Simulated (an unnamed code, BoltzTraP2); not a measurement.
# Band extrema and thermoelectric coefficients of ZnSnN2 (invented, started as alpha-NaFeO2), part 2 of 4

Wanted: the gap, valleys, effective masses and constant-relaxation-time transport of ZnSnN2 (invented, started as alpha-NaFeO2).

unnamed code; DFT LDA, scalar-relativistic, plane waves, PAW.

So far, gap on the ground-state mesh (eV): step 2 (a first look on a coarse mesh) 0.0106; step 3 (relaxing cell and atoms, k-mesh 9×9×9) 0.867. The relaxed cell has a = 3.140, c = 15.254 Å (conventional setting).

**4. Relaxation**

Band edges move by tens of meV for each per cent of volume, so cell and ions are relaxed before anything is read from the bands.

Contents of input.yaml:

```yaml
crystal:
  lattice:
    - [1.5697732485, 0.9063088484, 5.0847056724]
    - [-1.5697732485, 0.9063088484, 5.0847056724]
    - [0.0, -1.8126181744, 5.0847055873]
  atoms:
    - { symbol: Zn, position: [1.0, 0.0, 0.0] }
    - { symbol: Sn, position: [0.5, 0.5, 0.5] }
    - { symbol: "N", position: [0.2476016354, 0.2476016354, 0.2476016354] }
    - { symbol: "N", position: [0.7523983646, 0.7523983646, 0.7523983646] }
kpoints:
  mp_grid: { grid: [12, 12, 12] }
hamiltonian:
  xc: lda
scf:
  occupations: { method: gaussian, width: 0.02 }
output:
  forces: true
  stress: true
  eigenvalues: true
  write_density: true
  write_potential: true
  elf: true
  volumetric_format: npy
relax:
  adjacent_minimum: "off"
  f_tol: 0.005
  max_steps: 80
  cell: { stress_tol: 0.05 }
```

Started as:

```bash
$ dft run input.yaml --threads 2 --pin off --max-ram 5120MiB --backend cpu --events-out ev --progress --plain --runs-dir out
```

Numbers of over 12 decimals in the logs are rounded to 6 here.

Output:

```text
[...]
Crystal: 4 atoms, lattice volume = 43.404 Å³
Basis set: ecut = 420 eV, 833 PW (Γ), FFT grids on a1−a2, a2, −a2+a3
Bands: 22, of which v1, the nominal top of the filled ones, is band 18 counted from 1 (17 counted from 0)
Symmetry: 12 space group operations
[...]
k-points: 189 of 1728
[...]
SCF iter   1: F=—  HF=-9872.815179 eV  |F-HF|=—  |Δ(HF+E_count)|=         —  Δρ=1.33e-2  dr2=6.84e-2  ethr=1.77e-3  ⟨swp⟩=6.1  Hψ=19396  notcnv=0
[...]
SCF iter   6: F=-9872.792645 eV  HF=-9872.792645 eV  |F-HF|=6.19e-8  |Δ(HF+E_count)|=   5.31e-8  Δρ=1.29e-5  dr2=8.27e-8  ethr=2.78e-10  ⟨swp⟩=10.8  Hψ=32918  notcnv=0
SCF 1 converged in 6 iterations: F = -9872.792645 eV  dr2 = 8.27e-8
[...]
relax step   1: F+E_penalty+E_count = -9872.79264522 eV  Δ(F+E_penalty+E_count) = +0.000e0 eV  max|allowed force component| = 4.944e-4 eV/Å  Δτ_max = 0.0000 Å  P = -0.325 GPa  Ω = 43.404 Å³  (6 SCF iters, dr2 threshold 1.00e-7 eV, accepted)
Crystal: 4 atoms, lattice volume = 43.341 Å³
[...]
SCF iter   6: F=-9872.793039 eV  HF=-9872.793039 eV  |F-HF|=9.09e-12  |Δ(HF+E_count)|=  2.27e-10  Δρ=2.86e-7  dr2=1.75e-11  ethr=5.81e-12  ⟨swp⟩=5.7  Hψ=23493  notcnv=0
SCF 2 converged in 6 iterations: F = -9872.793039 eV  dr2 = 1.75e-11
relax step   2: F+E_penalty+E_count = -9872.79303901 eV  Δ(F+E_penalty+E_count) = -3.938e-4 eV  max|allowed force component| = 6.216e-3 eV/Å  Δτ_max = 0.0001 Å  P = -0.020 GPa  Ω = 43.341 Å³  energy of the carried Pulay correction = +3.243e-4 eV  (6 SCF iters, dr2 threshold 2.87e-7 eV, accepted)
Crystal: 4 atoms, lattice volume = 43.333 Å³
[...]
SCF iter   6: F=-9872.793079 eV  HF=-9872.793079 eV  |F-HF|=0.00e0  |Δ(HF+E_count)|=  7.28e-12  Δρ=5.60e-8  dr2=4.59e-13  ethr=1.00e-12  ⟨swp⟩=4.9  Hψ=19141  notcnv=0
SCF 3 converged in 6 iterations: F = -9872.793079 eV  dr2 = 4.59e-13
relax step   3: F+E_penalty+E_count = -9872.79307869 eV  Δ(F+E_penalty+E_count) = -3.969e-5 eV  max|allowed force component| = 7.560e-4 eV/Å  Δτ_max = 0.0004 Å  P = +0.004 GPa  Ω = 43.333 Å³  energy of the carried Pulay correction = +3.613e-4 eV  (6 SCF iters, accepted)
[...]
SCF iter   6: F=-9872.792758 eV  HF=-9872.792758 eV  |F-HF|=3.64e-12  |Δ(HF+E_count)|=  3.64e-12  Δρ=2.90e-8  dr2=1.16e-13  ethr=1.00e-12  ⟨swp⟩=4.2  Hψ=16908  notcnv=0
SCF 4 converged in 6 iterations: F = -9872.792758 eV  dr2 = 1.16e-13
relax step   4: F+E_penalty+E_count = -9872.79275834 eV  Δ(F+E_penalty+E_count) = +3.204e-4 eV  max|allowed force component| = 7.246e-4 eV/Å  Δτ_max = 0.0000 Å  P = -0.004 GPa  Ω = 43.333 Å³  stress off target by 2.67e-2 GPa  SCF on the basis re-selected at this cell (its energy is not comparable with the rows above)  (6 SCF iters)
[...]
SCF converged after 6 iterations
Free energy (F): -9872.792758 eV
[...]
Internal energy: -9872.792758 eV  (E = F + TS)
E sigma→0 (E₀):  -9872.792758 eV
Fermi energy:    13.529406 eV
[...]
--- Forces (eV/Å), atoms counted from 1 ---
  atom   1  Zn    -0.00000000     0.00000000    -0.00000000
  atom   2  Sn     0.00000000     0.00000000     0.00000000
  atom   3  N     -0.00000000    -0.00000000     0.00072463
  atom   4  N      0.00000000     0.00000000    -0.00072463
  max |Σ_I F_I| component: 1.08e-19 eV/Å
--- Stress (GPa, compression-positive) ---
        0.007397       0.000000       0.000000
        0.000000       0.007397       0.000000
        0.000000       0.000000      -0.026678
  P = ⅓ Tr σ = -0.0040 GPa (-0.040 kbar)
--- Band table (eV; the first three rows and the last of 189) ---
  k-point 0: bands = [... 14 lower, 12.0950, 12.3112, 13.0111, 13.0111, 14.1734, 16.6207, 21.4046, 21.4046]
  k-point 1: bands = [... 14 lower, 12.0364, 12.1262, 12.5402, 12.8805, 14.9343, 17.1791, 20.1969, 21.6599]
  k-point 2: bands = [... 14 lower, 10.9031, 11.8613, 12.4238, 12.5715, 16.1962, 17.9279, 19.3718, 22.2905]
  k-point 188: bands = [... 14 lower, 12.5166, 12.5166, 12.5363, 12.5363, 16.4873, 17.1144, 21.1925, 22.6311]
--- Relaxed structure (3 steps of the walk, 3 accepted, 1 SCFs on fresh bases) ---
[...]
cell:  # Å, volume = 43.3333 Å³
    - [1.568967, 0.905843, 5.081635]
    - [-1.568967, 0.905843, 5.081635]
    - [0, -1.811687, 5.081635]
  atoms:
    - { symbol: Zn, position: [1.0, -5.551115123125783e-17, 0.0] }
    - { symbol: Sn, position: [0.5, 0.5, 0.5] }
    - { symbol: N, position: [0.247634, 0.247634, 0.247634] }
    - { symbol: N, position: [0.752366, 0.752366, 0.752366] }
```

Run time: 6.9 s. Hardware: 2 threads of AMD EPYC 9R45, shared host; peak memory 0.55 GiB.

Little changed from the start: no atom moved by 0.005 Å and no cell edge by 0.1 %.

Numbers from this step:

```
free energy                         : -9872.7928 eV
pressure                            : -0.003961 GPa
energy per atom                     : -2468.1982 eV
volume per atom                     : 10.83 Å³
VBM k                               : 0.08333, 0.25, -0.1667
CBM k                               : 0, -0.5, -0.5
gap on the ground-state mesh        : 0.6850 eV
direct gap on the ground-state mesh : 0.7353 eV
```

Valence density in the ac plane of the conventional cell at fractional y = 0.000, with atoms of Zn and Sn and N within 0.2 Å of it. It is the smooth field of the valence electrons, not physical close to the nuclei.

Values in e/Å³, 24 rows by 14 columns, each cell a mean:
```
13  8  2  1  0  0  0  0  0  0  0  1  3  9
 0  0  0  0  0  0  0  0  0  0  0  0  0  0
 0  0  0  0  0  0  1  1  1  0  0  0  0  0
 0  0  0  0  0  0  1  1  1  0  0  0  0  0
 1  1  1  0  0  0  0  0  0  0  0  0  1  1
 3  3  2  1  1  0  0  0  0  0  1  1  2  3
 2  2  1  1  0  0  0  0  0  0  0  1  2  2
 0  0  0  0  0  0  0  0  0  0  0  0  0  0
 0  0  0  0  0  0  0  0  0  0  0  0  0  0
 0  0  0  0  0  0  0  0  0  0  0  0  0  0
 1  1  1  0  0  0  0  0  0  0  0  0  1  1
12  9  4  2  1  0  0  0  0  0  1  2  6 10
 8  6  3  1  1  0  0  0  0  0  1  2  4  7
 1  1  0  0  0  0  0  0  0  0  0  0  0  1
 0  0  0  0  0  0  0  0  0  0  0  0  0  0
 0  0  0  0  0  0  0  0  0  0  0  0  0  0
 1  1  0  0  0  0  0  0  0  0  0  0  0  1
 3  3  2  1  0  0  0  0  0  0  1  1  2  3
 3  2  2  1  0  0  0  0  0  0  1  1  2  3
 0  0  0  0  0  0  1  1  1  0  0  0  0  0
 0  0  0  0  0  0  1  1  1  0  0  0  0  0
 0  0  0  0  0  0  1  1  1  0  0  0  0  0
 1  1  0  0  0  0  0  0  0  0  0  0  0  1
24 14  4  1  0  0  0  0  0  0  0  1  6 17
```
Columns run along a (3.1 Å), rows up along c (15.2 Å), edges of the conventional cell, whose origin can differ from the input's. Atoms in or near the plane, at fractional coordinates: Zn at (0.00, 0.00), Sn at (0.00, 0.50), N at (0.00, 0.25), N at (0.00, 0.75).

ELF in the ac plane of the conventional cell at fractional y = 0.000, with atoms of Zn and Sn and N within 0.2 Å of it. It is the smooth field of the valence electrons, not physical close to the nuclei.

Ten even steps from '0' (0.01) to '9' (0.76), each cell a mean:
```
00111233221100
11124677753211
00124566653210
11122233322211
88753222234678
47997421258996
89986311137998
66432111112356
00111222211100
11124566654211
22234567653222
00122222222200
00123333332210
22234677754222
00123455543210
11111111111111
88642111123578
57997311248997
68996322247997
66543222223456
11122333332111
00124677754210
11123567642111
00011122211100
```
Columns run along a (3.1 Å), rows up along c (15.2 Å), edges of the conventional cell, whose origin can differ from the input's. Atoms in or near the plane, at fractional coordinates: Zn at (0.00, 0.00), Sn at (0.00, 0.50), N at (0.00, 0.25), N at (0.00, 0.75).

Electrostatic potential energy in the ac plane of the conventional cell at fractional y = 0.000, with atoms of Zn and Sn and N within 0.2 Å of it. With pseudopotentials it is smooth inside the atoms' cores, unlike the true potential.

Ten even steps from '0' (-31 eV) to '9' (17 eV), each cell a mean:
```
11358999997421
78899999999987
99999888889999
99987665678899
78888766678887
00379998998610
23589999999842
99999877889999
99999888899999
99999999999999
66678999998766
99856899875699
98756899976689
67789999998877
99999999999999
99999877889999
89999888899999
00479999999720
11488888888731
99987655678899
99988766678899
99999988999999
66789999999876
00247999996310
```
Columns run along a (3.1 Å; values clipped at the 3rd and 97th percentile), rows up along c (15.2 Å), edges of the conventional cell, whose origin can differ from the input's. Atoms in or near the plane, at fractional coordinates: Zn at (0.00, 0.00), Sn at (0.00, 0.50), N at (0.00, 0.25), N at (0.00, 0.75).

**5. Tight relaxation**

The runs that follow take small differences, which need a base closer to rest than an ordinary relaxation gives.

Contents of input.yaml:

```yaml
crystal:
  lattice:
    - [1.5689671286, 0.905843435, 5.0816347605]
    - [-1.5689671286, 0.905843435, 5.0816347605]
    - [0.0, -1.8116873472, 5.0816346755]
  atoms:
    - { symbol: Zn, position: [1.0, 0.0, 0.0] }
    - { symbol: Sn, position: [0.5, 0.5, 0.5] }
    - { symbol: "N", position: [0.2476336551, 0.2476336551, 0.2476336551] }
    - { symbol: "N", position: [0.7523663449, 0.7523663449, 0.7523663449] }
kpoints:
  mp_grid: { grid: [12, 12, 12] }
hamiltonian:
  xc: lda
scf:
  occupations: { method: fixed }
output:
  forces: true
  stress: true
  eigenvalues: true
relax:
  adjacent_minimum: "off"
  f_tol: 0.001
  max_steps: 60
  cell: { stress_tol: 0.01 }
```

Output:

```text
[...]
Crystal: 4 atoms, lattice volume = 43.333 Å³
Basis set: ecut = 420 eV, 833 PW (Γ), FFT grids on a1−a3, a2−a3, a3
Bands: 22, of which v1, the nominal top of the filled ones, is band 18 counted from 1 (17 counted from 0)
Symmetry: 12 space group operations
[...]
k-points: 189 of 1728
[...]
cell:  # Å, volume = 43.3318 Å³
    - [1.569013, 0.905870, 5.081163]
    - [-1.569013, 0.905870, 5.081163]
    - [0.0, -1.811741, 5.081163]
  atoms:
    - { symbol: Zn, position: [1.000000, 5.551115123125783e-17, 0.0] }
    - { symbol: Sn, position: [0.500000, 0.500000, 0.500000] }
    - { symbol: N, position: [0.247637, 0.247637, 0.247637] }
    - { symbol: N, position: [0.752363, 0.752363, 0.752363] }
[key lines of the parts left out:]
SCF converged after 6 iterations
Free energy (F): -9872.792750 eV
Fermi energy:    13.187403 eV
P = ⅓ Tr σ = -0.0001 GPa (-0.001 kbar)
```

The job ended after 6.2 s (2 threads; peak memory 0.53 GiB).

Little changed from the start: no atom moved by 0.005 Å and no cell edge by 0.1 %.

Numbers from this step:

- pressure: -5.56e-5 GPa
- gap on the ground-state mesh: 0.6847 eV
- direct gap on the ground-state mesh: 0.7350 eV

**6. Bands over the whole zone**

A mesh of 18×18×18 points at fixed density shows where the extrema lie and feeds the interpolation.

Contents of input.yaml:

```yaml
crystal:
  lattice:
    - [1.5690133856, 0.9058701416, 5.0811634759]
    - [-1.5690133856, 0.9058701416, 5.0811634759]
    - [0.0, -1.8117407601, 5.0811633908]
  atoms:
    - { symbol: Zn, position: [1.0, 0.0, 0.0] }
    - { symbol: Sn, position: [0.5, 0.5, 0.5] }
    - { symbol: "N", position: [0.2476371303, 0.2476371303, 0.2476371303] }
    - { symbol: "N", position: [0.7523628697, 0.7523628697, 0.7523628697] }
kpoints:
  mp_grid: { grid: [12, 12, 12] }
  band_path:
    path:
      - [[0.0, 0.0, 0.0], [0.5, 0.5, 0.5], [0.81214414, 0.18785586, 0.5]]
      - [[0.5, -0.18785586, 0.18785586], [0.5, 0.0, 0.0], [0.0, 0.0, 0.0], [0.34392793, -0.34392793, 0.0]]
      - [[0.65607207, 0.0, 0.34392793], [0.5, 0.0, 0.5], [0.0, 0.0, 0.0]]
    npoints: 8
hamiltonian:
  xc: lda
scf:
  occupations: { method: gaussian, width: 0.01 }
  n_extra_bands: 10
output:
  eigenvalues: true
  boltztrap: { nscf_kmesh: [18, 18, 18] }
checkpoint:
  read: start.run
  write: ck
  compress: false
  write_wavefunctions: false
  write_every: 100000
```

Output:

```text
[...]
Crystal: 4 atoms, lattice volume = 43.332 Å³
Basis set: ecut = 420 eV, 833 PW (Γ), FFT grids on a1−a3, a2−a3, a3
Bands: 28, of which v1, the nominal top of the filled ones, is band 18 counted from 1 (17 counted from 0)
Symmetry: 12 space group operations
[...]
k-points: 189 of 1728
[...]
SCF iter   6: F=-9872.792750 eV  HF=-9872.792750 eV  |F-HF|=3.64e-12  |Δ(HF+E_count)|=    0.00e0  Δρ=7.33e-8  dr2=1.54e-12  ethr=1.00e-12  ⟨swp⟩=1.0  Hψ=11340  notcnv=0
SCF 1 converged in 6 iterations: F = -9872.792750 eV  dr2 = 1.54e-12
[...]
NSCF: frozen V_eff on 59 k-points
[...]
SCF converged after 6 iterations
Free energy (F): -9872.792750 eV
[...]
Internal energy: -9872.792750 eV  (E = F + TS)
E sigma→0 (E₀):  -9872.792750 eV
Fermi energy:    13.529873 eV
[...]
--- Band table (eV; the first three rows and the last of 189) ---
  k-point 0: bands = [... 14 lower, 12.0952, 12.3127, 13.0114, 13.0114, 14.1742, 16.6203, 21.4039, 21.4039, ... 6 higher]
  k-point 1: bands = [... 14 lower, 12.0366, 12.1271, 12.5410, 12.8809, 14.9350, 17.1787, 20.1969, 21.6592, ... 6 higher]
  k-point 2: bands = [... 14 lower, 10.9035, 11.8616, 12.4250, 12.5717, 16.1969, 17.9275, 19.3719, 22.2900, ... 6 higher]
  k-point 188: bands = [... 14 lower, 12.5170, 12.5170, 12.5365, 12.5365, 16.4878, 17.1147, 21.1951, 22.6309, ... 6 higher]
```

Wall time 4.9 s (2 threads); peak memory 0.62 GiB.

The electronic bands at the labelled points (eV, zero at the Fermi level of the run; v1 is the highest filled band, c1 the lowest empty one):

| point | v4 | v3 | v2 | v1 | c1 | c2 |
| --- | --- | --- | --- | --- | --- | --- |
| Γ | -1.44 | -1.22 | -0.52 | -0.52 | 0.64 | 3.09 |
| halfway | -1.31 | -1.31 | -0.67 | -0.67 | 1.94 | 3.36 |
| T | -1.01 | -1.01 | -0.99 | -0.99 | 2.96 | 3.58 |
| halfway | -3.00 | -2.53 | -1.60 | -1.52 | 3.83 | 4.73 |
| H2 | -4.54 | -3.98 | -1.93 | -1.91 | 3.56 | 4.20 |
| jump to H0 | -4.54 | -3.98 | -1.93 | -1.91 | 3.56 | 4.20 |
| halfway | -4.58 | -3.90 | -2.37 | -2.22 | 4.04 | 5.30 |
| L | -3.18 | -3.00 | -2.51 | -1.82 | 2.70 | 3.89 |
| halfway | -3.88 | -1.94 | -1.29 | -1.20 | 3.64 | 4.08 |
| Γ | -1.44 | -1.22 | -0.52 | -0.52 | 0.64 | 3.09 |
| halfway | -4.43 | -2.86 | -2.42 | -0.39 | 4.13 | 4.66 |
| S0 | -5.16 | -3.77 | -2.21 | -1.76 | 3.40 | 4.87 |
| jump to S2 | -5.16 | -3.77 | -2.21 | -1.76 | 3.40 | 4.87 |
| halfway | -4.66 | -2.87 | -1.81 | -0.79 | 1.59 | 4.57 |
| F | -3.67 | -3.35 | -0.45 | -0.39 | 0.34 | 3.31 |
| halfway | -3.31 | -2.26 | -0.93 | -0.79 | 3.12 | 3.49 |
| Γ | -1.44 | -1.22 | -0.52 | -0.52 | 0.64 | 3.09 |

The electronic bands as a text plot (rows in eV, shown from -6.0 to 3.1 only; labels by their first letter):

```
    2.9 |    ++              ++++  +   +                     +  +
    2.5 |   +                                      +
    2.1 |                           +    ++               +   +
    1.8 |  +                                        +
    1.4 |                               +                +
    1.0 | +                          ++              +         +
    0.6 |+                             +                +       +
    0.3 |                                             ++
   -0.1 |
   -0.5 |***                         ****  *****     ******    **
   -0.9 |   *****                  **** ***         *     ******
   -1.2 |*****   *               **********     ** * *       ****
   -1.6 | *    *  **          **** **** ***       * *        **
   -2.0 |       *   ******* **   ** *** *  *                   *
   -2.4 |       *****     *******        ** *     **       ***
   -2.8 |  *     *  **              *       *      **     *
   -3.1 |         ** *      **     *     **  ** **   **  * ** *
   -3.5 |             *    **      *       *           **
   -3.9 |   *         **   *  **  *          ***  *   *  **
   -4.3 |    ****       ***                **   **   *       *
   -4.6 |        *     *        ***         *       *
   -5.0 |      ** **    *********            *******       **
   -5.4 |    **     *****        *           ***  **     **
   -5.8 |****        ************ ***********   *****************
         Γ   T        H|H    L         Γ         S|S   F        Γ
```

The path shows an indirect gap of 0.70 eV (valence top between Γ and S0, conduction bottom at F). The least direct gap is 0.74 eV.

**7. Search between mesh points**

An extremum need not lie on a mesh point. Small steps around each candidate give slope and curvature, and a Newton step moves towards the true extremum.

input.yaml, the sections that differ from step 6:

```yaml
kpoints:
  mp_grid: { grid: [12, 12, 12] }
output:
  eigenvalues: true
  eigenstates:
    kpoints:
      - [0.055555556, 0.222222222, -0.166666667]
      - [0.071845936, 0.205931842, -0.166666667]
      - [0.064960809, 0.231627476, -0.185477179]
      - [0.108311055, 0.274977722, -0.113911168]
      - [0.073725113, 0.217353703, -0.179967708]
      - [0.060424075, 0.204052665, -0.153365626]
      - [0.104378366, 0.248006955, -0.129362896]
      - [0.029770822, 0.173399412, -0.203970438]
      [... 30 more points cut here ...]
# crystal, hamiltonian, scf, checkpoint: as in step 6
```

Output:

```text
[...]
Crystal: 4 atoms, lattice volume = 43.332 Å³
Basis set: ecut = 420 eV, 833 PW (Γ), FFT grids on a1−a3, a2−a3, a3
Bands: 28, of which v1, the nominal top of the filled ones, is band 18 counted from 1 (17 counted from 0)
Symmetry: 12 space group operations
[...]
k-points: 189 of 1728
[...]
SCF iter   6: F=-9872.792750 eV  HF=-9872.792750 eV  |F-HF|=3.64e-12  |Δ(HF+E_count)|=    0.00e0  Δρ=7.33e-8  dr2=1.54e-12  ethr=1.00e-12  ⟨swp⟩=1.0  Hψ=11340  notcnv=0
SCF 1 converged in 6 iterations: F = -9872.792750 eV  dr2 = 1.54e-12
[...]
SCF converged after 6 iterations
Free energy (F): -9872.792750 eV
[...]
Internal energy: -9872.792750 eV  (E = F + TS)
E sigma→0 (E₀):  -9872.792750 eV
Fermi energy:    13.529873 eV
[...]
--- Band table (eV; the first three rows and the last of 189) ---
  k-point 0: bands = [... 14 lower, 12.0952, 12.3127, 13.0114, 13.0114, 14.1742, 16.6203, 21.4039, 21.4039, ... 6 higher]
  k-point 1: bands = [... 14 lower, 12.0366, 12.1271, 12.5410, 12.8809, 14.9350, 17.1787, 20.1969, 21.6592, ... 6 higher]
  k-point 2: bands = [... 14 lower, 10.9035, 11.8616, 12.4250, 12.5717, 16.1969, 17.9275, 19.3719, 22.2900, ... 6 higher]
  k-point 188: bands = [... 14 lower, 12.5170, 12.5170, 12.5365, 12.5365, 16.4878, 17.1147, 21.1951, 22.6309, ... 6 higher]
```

Run time: 1.9 s. Hardware: 2 threads; peak memory 0.52 GiB; 3.7 s of CPU time.

**8. Search between mesh points**

input.yaml, the sections that differ from step 7:

```yaml
output:
  eigenvalues: true
  eigenstates:
    kpoints:
      - [0.018827191, 0.208217281, -0.189194007]
      - [0.024257318, 0.202787154, -0.189194007]
      - [0.021962276, 0.211352365, -0.195464178]
      - [0.036412358, 0.225802447, -0.171608841]
      - [0.02488371, 0.206594441, -0.193627688]
      - [0.020450031, 0.202160762, -0.184760327]
      - [0.035101461, 0.216812192, -0.176759417]
      - [0.01023228, 0.191943011, -0.201628598]
      [... 30 more points cut here ...]
# crystal, kpoints, hamiltonian, scf, checkpoint: as in step 7
```

Output:

```text
[...]
Crystal: 4 atoms, lattice volume = 43.332 Å³
Basis set: ecut = 420 eV, 833 PW (Γ), FFT grids on a1−a3, a2−a3, a3
Bands: 28, of which v1, the nominal top of the filled ones, is band 18 counted from 1 (17 counted from 0)
Symmetry: 12 space group operations
[...]
k-points: 189 of 1728
[...]
--- Band table (eV; the first three rows and the last of 189) ---
  k-point 0: bands = [... 14 lower, 12.0952, 12.3127, 13.0114, 13.0114, 14.1742, 16.6203, 21.4039, 21.4039, ... 6 higher]
  k-point 1: bands = [... 14 lower, 12.0366, 12.1271, 12.5410, 12.8809, 14.9350, 17.1787, 20.1969, 21.6592, ... 6 higher]
  k-point 2: bands = [... 14 lower, 10.9035, 11.8616, 12.4250, 12.5717, 16.1969, 17.9275, 19.3719, 22.2900, ... 6 higher]
  k-point 188: bands = [... 14 lower, 12.5170, 12.5170, 12.5365, 12.5365, 16.4878, 17.1147, 21.1951, 22.6309, ... 6 higher]
[key lines of the parts left out:]
SCF converged after 6 iterations
Free energy (F): -9872.792750 eV
Fermi energy:    13.529873 eV
```

The job ended after 1.9 s (2 threads; peak memory 0.52 GiB).

(Continued in part 3 of 4.)

[Launcher and loader lines and one remark on files are left out of these logs.]

[Logs are printed without paths, hosts, clocks, repeated set-up lines and the standing remarks that a program may print on its own settings, such as how far it seeks lower states.]

[Hosts, paths, dates, database ids (printed as entryN), source tags and the programs' standing remarks are cut or masked in the printed files.]
